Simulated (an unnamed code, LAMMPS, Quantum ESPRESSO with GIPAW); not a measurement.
# Melt-quench, DFT and GIPAW on a model hydrous aluminosilicate glass, part 2 of 2

LAMMPS, the unnamed code and Quantum ESPRESSO with GIPAW; PBE.

So far. Step 1 (A classical quench): After the quench: 2 Li and 2 Na replaced by H on a nearby oxygen, under-bonded ones first and one H each. Step 3 (Field gradients): ELF in the bc plane at fractional x = 0.897, with atoms of Al and H and O within 0.2 Å of it. It is the smooth field of the valence electrons, not physical close to the nuclei.

## 6. Sites, surroundings and shifts

To read the numbers as a spectroscopist would, each atom is sorted by its first and second neighbours.

To turn shieldings into shifts, lines fitted to measured solids are used. 29Si: δ = (307.6 − σ) / 1.246, zero at TMS, fitted to 11 measured sites in Al2Si2O5(OH)4, Al2SiO5, BaSiO3, Li2Si2O5, LiAlSi2O6, Mg3Si4O10(OH)2, Na2Si2O5, SiO2 and SrLi2SiO4 and others, with a scatter of 1.4 ppm (standard error over the points kept); 27Al: δ = (560.1 − σ) / 0.902, zero at aqueous Al3+, fitted to 7 measured sites in Al2O3, Al2PO4(OH)3, Al2SiO5, AlOOH, AlPO4 and Na2Al2B2O7, with a scatter of 4.0 ppm (standard error over the points kept); 17O: δ = (263.5 − σ) / 1.182, zero at liquid water, fitted to 7 measured sites in Al2O3, Li2SO4·H2O, MgO, Na2Si2O5 and SiO2, with a scatter of 5.0 ppm (standard error over the points kept). Those crystals were relaxed in atoms and cell by the unnamed code on the PAW set used for this model (soft_1). The σ that goes into the lines is σ_iso plus the shape term of a spherical sample, 7.5 ppm here. No line is used for 1H: its fit to 5 measured sites scatters by 1.0 ppm, over our bar. The silicon line rests on four-coordinate oxides alone. Of the shifts, some of 27Al (fitted from 12.6 to 70.3 ppm) lie beyond the fitted range, where the error can exceed the scatter.

The shieldings hold no macroscopic shape term. Neighbours count within bond cut-offs, each next neighbour once, also across a shared edge; Qn counts bridges to any network cation, and angles are those at anions between two network cations; modifiers count anions within a fixed reach (Li 2.6, Na and Ca 3.0, Sr 3.2, Ba 3.4, K 3.45 Å to O), and bonds to H stay out of an anion's mean; (×n) marks like atoms. Qn is a tetrahedron with n bridging anions; a number in brackets is a coordination number. C_Q is for 27Al, 2H and 17O.

```tsv
atom	surroundings	further	mean bond (Å)	bridge angle (°)	σ_iso (ppm)	span (ppm)	δ_iso (ppm)	C_Q (MHz)	η_Q
Si1	Q4	next 4 Al, 1 Si (an anion bridges three)	1.635	143	422.6	95.8	-98.4	-	-
Si2	Q4	next 3 Al, 1 Si	1.638	131	407.8	101.3	-86.5	-	-
Si3	Q4	next 3 Al, 1 Si	1.647	128	403.6	119.0	-83.1	-	-
Si4	Q4	next 3 Al, 1 Si	1.637	144	418.7	75.8	-95.2	-	-
Si5	Q4	next 3 Al, 2 Si (an anion bridges three)	1.638	148	425.1	99.8	-100.4	-	-
Al6	Al[4]	next 2 Al, 3 Si (an anion bridges three) (a shared edge)	1.765	138	487.7	111.8	71.8	15.14	0.67
Al7	Al[5]	next 2 Al, 4 Si (an anion bridges three) (a shared edge)	1.867	132	519.1	88.0	37.0	10.52	0.91
Al8	Al[5]	next 3 Al, 3 Si (an anion bridges three) (a shared edge)	1.863	135	521.1	74.7	34.8	-3.67	0.66
Al9	Al[4]	next 3 Al, 2 Si (an anion bridges three)	1.779	135	494.8	114.0	63.9	-17.46	0.76
Al10	Al[4]	next 3 Al, 2 Si (an anion bridges three)	1.774	125	482.9	83.9	77.2	13.99	0.14
Al11	Al[4]	next 3 Al, 2 Si (an anion bridges three) (a shared edge)	1.778	138	490.2	23.6	69.1	-7.65	0.28
H12	H on an Al-O-Si bridge	next anion at 1.47 Å	1.066	-	8.47	39.3	-	0.099	0.25
H13	H on an Al-O-Si bridge	next anion at 2.50 Å	0.984	-	17.75	16.3	-	0.254	0.09
H14	H on an Al-O-Al bridge	next anion at 1.93 Å	1.001	-	15.76	26.4	-	0.206	0.09
H15	H on an Al-O-Si bridge	next anion at 2.90 Å	0.979	-	17.81	18.8	-	0.267	0.11
O16	bridging Al-O-Si	-	1.655	162	227.2	88.9	24.3	-5.18	0.12
O17	bridging Al-O-Si	-	1.649	145	206.5	66.1	41.8	-4.12	0.19
O18	bridging Si-O-Si	-	1.642	128	194.1	62.6	52.4	-5.27	0.42
O19	bridging Al-O-Si	-	1.680	147	198.4	76.6	48.7	-4.84	0.17
O20	O on 3 (AlAlAl)	-	1.824	-	203.7	90.9	44.2	3.26	0.21
O21	bridging Si-O-Si	-	1.626	170	198.6	89.0	48.5	-6.59	0.10
O22	bridging Al-OH-Si	-	1.800	120	231.8	62.3	20.5	8.12	0.93
O23	O on 3 (AlAlSi)	-	1.810	-	196.7	65.0	50.2	-4.39	0.81
O24	bridging Al-OH-Si	-	1.811	118	214.5	38.8	35.1	-7.01	0.89
O25	bridging Al-O-Si	-	1.743	129	176.8	43.2	67.0	3.89	0.80
O26	bridging Al-O-Si	-	1.686	129	211.8	62.0	37.4	-4.34	0.48
O27	bridging Al-OH-Si	-	1.787	136	207.1	64.0	41.4	6.26	0.21
O28	bridging Al-O-Si	-	1.678	120	190.8	62.8	55.2	-3.61	0.81
O29	bridging Al-O-Si	-	1.658	140	204.4	65.1	43.7	-4.27	0.21
O30	bridging Al-OH-Al	-	1.843	124	229.5	53.0	22.4	-6.28	0.82
O31	bridging Al-O-Al	-	1.701	131	226.4	49.9	25.0	1.90	0.80
O32	O on 3 (AlAlAl)	-	1.819	-	207.4	87.5	41.1	3.14	0.04
O33	bridging Al-O-Si	-	1.665	153	216.4	77.8	33.5	-4.89	0.11
O34	bridging Si-O-Si	-	1.654	133	184.0	65.9	60.9	-5.54	0.27
O35	bridging Al-O-Si	-	1.693	127	206.4	53.9	41.9	-4.27	0.41
O36	O on 3 (AlAlSi)	-	1.838	-	191.0	67.7	55.0	-4.35	0.90
```

Gathered by surroundings (P_Q = |C_Q| (1 + η²/3)^½):

```tsv
nucleus	surroundings	atoms	scale	mean (ppm)	range (ppm)	mean P_Q (MHz)
29Si	Q4	5	δ_iso	-92.7	-100.4 to -83.1	-
27Al	Al[4]	4	δ_iso	70.5	63.9 to 77.2	14.26
27Al	Al[5]	2	δ_iso	35.9	34.8 to 37.0	7.90
1H	H on an Al-O-Si bridge	3	σ_iso	14.68	8.47 to 17.81	-
1H	H on an Al-O-Al bridge	1	σ_iso	15.76	-	-
17O	bridging Si-O-Si	3	δ_iso	53.9	48.5 to 60.9	5.88
17O	O on 3 (AlAlSi)	2	δ_iso	52.6	50.2 to 55.0	4.88
17O	bridging Al-O-Si	9	δ_iso	43.7	24.3 to 67.0	4.51
17O	O on 3 (AlAlAl)	2	δ_iso	42.7	41.1 to 44.2	3.21
17O	bridging Al-OH-Si	3	δ_iso	32.3	20.5 to 41.4	7.80
17O	bridging Al-O-Al	1	δ_iso	25.0	-	2.09
17O	bridging Al-OH-Al	1	δ_iso	22.4	-	6.95
```

Simulated spectrum: 29Si MAS at 25 kHz, 14.1 T (119.4 MHz), lines broadened by 2 ppm; rigid lattice, with dipolar and J couplings left out.

δ (ppm), intensity and a bar:
```
    -74.4       0.00 
    -75.4       0.00 
    -76.4       0.01 
    -77.4       0.01 
    -78.4       0.01 
    -79.4       0.02 
    -80.4       0.03 #
    -81.4       0.14 ####
    -82.4       0.60 ##################
    -83.1       0.90 ###########################
    -83.4       0.87 ##########################
    -84.3       0.39 ############
    -85.3       0.42 #############
    -86.3       0.89 ###########################
    -86.5       0.91 ###########################
    -87.3       0.56 #################
    -88.3       0.13 ####
    -89.3       0.04 #
    -90.3       0.03 #
    -91.3       0.03 #
    -92.3       0.04 #
    -93.3       0.11 ###
    -94.3       0.50 ###############
    -95.3       0.92 ############################
    -96.3       0.50 ###############
    -97.2       0.48 ##############
    -98.2       0.97 #############################
    -98.5       1.00 ##############################
    -99.2       0.90 ###########################
   -100.2       0.99 ##############################
   -101.2       0.57 #################
   -102.2       0.13 ####
   -103.2       0.04 #
   -104.2       0.02 #
   -105.2       0.01 
   -106.2       0.01 
   -107.2       0.01 
   -108.2       0.01 
   -109.1       0.00
```

Well-separated maxima, weaker and overlapping ones left out (ppm: height): -83.1: 0.90, -86.5: 0.91, -95.3: 0.92, -98.5: 1.00, -100.2: 0.99.

Simulated spectrum: 17O fast MAS, 7.05 T (40.7 MHz), central transition to second order, lines broadened by 12 ppm; rigid lattice, with dipolar and J couplings and satellite transitions left out.

δ (ppm), intensity and a bar:
```
      143       0.00 
      118       0.00 
       93       0.00 
       68       0.02 #
       42       0.15 #####
       17       0.83 #########################
        4       1.00 ##############################
       -8       0.99 ##############################
      -34       0.67 ####################
      -59       0.53 ################
      -84       0.35 ###########
     -109       0.25 #######
     -135       0.17 #####
     -160       0.13 ####
     -185       0.14 ####
     -211       0.07 ##
     -236       0.05 ##
     -261       0.04 #
     -286       0.04 #
     -312       0.04 #
     -337       0.03 #
     -362       0.02 #
     -388       0.01 
     -413       0.01 
     -438       0.01 
     -463       0.01 
     -489       0.00 
     -514       0.00 
     -539       0.00 
     -565       0.00 
     -590       0.00 
     -615       0.00 
     -640       0.00 
     -666       0.00 
     -691       0.00 
     -716       0.00 
     -739       0.00
```

Well-separated maxima, weaker and overlapping ones left out (ppm: height): 4: 1.00.

## 7. Outcome

```yaml
non_bridging_anions_with_oh_per_network_cation: 0.00
29si_in_q4: 5 atoms, mean δ_iso -92.7 ppm
27al_al_with_4_neighbours: 4 atoms, mean δ_iso 70.5 ppm, mean P_Q 14.26 MHz
27al_al_with_5_neighbours: 2 atoms, mean δ_iso 35.9 ppm, mean P_Q 7.90 MHz
1h_h_on_an_al_o_si_bridge: 3 atoms, mean σ_iso 14.68 ppm
1h_h_on_an_al_o_al_bridge: 1 atom, mean σ_iso 15.76 ppm
17o_bridging_si_o_si: 3 atoms, mean δ_iso 53.9 ppm, mean P_Q 5.88 MHz
17o_o_on_3_alalsi: 2 atoms, mean δ_iso 52.6 ppm, mean P_Q 4.88 MHz
17o_bridging_al_o_si: 9 atoms, mean δ_iso 43.7 ppm, mean P_Q 4.51 MHz
17o_o_on_3_alalal: 2 atoms, mean δ_iso 42.7 ppm, mean P_Q 3.21 MHz
17o_bridging_al_oh_si: 3 atoms, mean δ_iso 32.3 ppm, mean P_Q 7.80 MHz
17o_bridging_al_o_al: 1 atom, mean δ_iso 25.0 ppm, mean P_Q 2.09 MHz
17o_bridging_al_oh_al: 1 atom, mean δ_iso 22.4 ppm, mean P_Q 6.95 MHz
```

**Reading.** The 36 atoms fall into 12 classes of surroundings; 29Si covers δ_iso -100.4 to -83.1 ppm over Q4. Higher coordination shields Al: the mean shift drops by 35 ppm for each further neighbour. The shorter a proton's hydrogen bond, the less it is shielded (correlation +0.88 over 4 atoms). Al-O-Si bridges have a mean P_Q of 4.5 MHz and Si-O-Si bridges 5.9 MHz, the drop that parts them in ¹⁷O MQMAS. Over the 5 sites of class Q4, δ_iso falls with the mean bridging angle, by 0.85 ppm for each degree (correlation -0.99; few points, so a rough guide). The cell shrank by 1.6 % in volume. A cell this small, quenched at 50 K/ps, samples local units but gives no reliable shares of them. Strain and the lack of motion tend to raise the couplings of tetrahedral and modifier sites above measured ones. The protons were placed by hand on the quenched network, so some sit on bridging oxygens, where a real glass might have hydrolysed the bridge. In tests on four oxide crystals this set-up gave field gradients 4 to 9 % above those of a second PAW code at oxygen, and 6 % below at Al in corundum. Shieldings of H without the shape term lie 7.5 ppm below those of a spherical sample. Hydrogen's values are less sure: it is a fixed classical nucleus here, and the bulk susceptibility matters on its narrow scale. The k mesh (2×2×2, shifted) is coarse and was not converged for this cell.

Wall times in the study that this comes from, which may hold more runs than are used here (36 atoms), on shared hosts:

| program | run | level | formula | k-mesh | cutoff | hardware | wall time |
| --- | --- | --- | --- | --- | --- | --- | --- |
| LAMMPS | dynamics of 62075 steps in all | – | Na2Li2Al6Si5O21 | – | – | 1 thread of Intel Xeon at 2.30GHz | – |
| unnamed code | cell relaxation | PBE-D3(BJ) | Al6Si5H4O21 | 2×2×2 | 420 eV | 8 threads of Arm Neoverse V1 | 2.9 min |
| unnamed code | SCF and fields at the nuclei | PBE | Al6Si5H4O21 | 2×2×2 | 420 eV | 8 threads of Arm Neoverse V1 | 7.3 s |
| Quantum ESPRESSO's pw.x | SCF | PBE | Al6Si5H4O21 | 2×2×2 | 50 Ry | 8 MPI ranks of Arm Neoverse V1 | – |
| Quantum ESPRESSO's gipaw.x | NMR shieldings | PBE | Al6Si5H4O21 | 2×2×2 | 50 Ry | 8 MPI ranks of Arm Neoverse V1 | – |

Each time is that of one step. Some steps read the files of earlier runs, which need not all be listed here.

[Logs are printed without paths, hosts, clocks, repeated set-up lines and the standing remarks that a program may print on its own settings, such as how far it seeks lower states.]

[Hosts, paths, dates, database ids (printed as entryN), source tags and the programs' standing remarks are cut or masked in the printed files.]

[Where a shifted k mesh is named, it is that of the shielding runs; field gradients and relaxations by the unnamed code can have run on the unshifted mesh.]

[This study's Quantum ESPRESSO runs used a patched development version (8.0dev).]
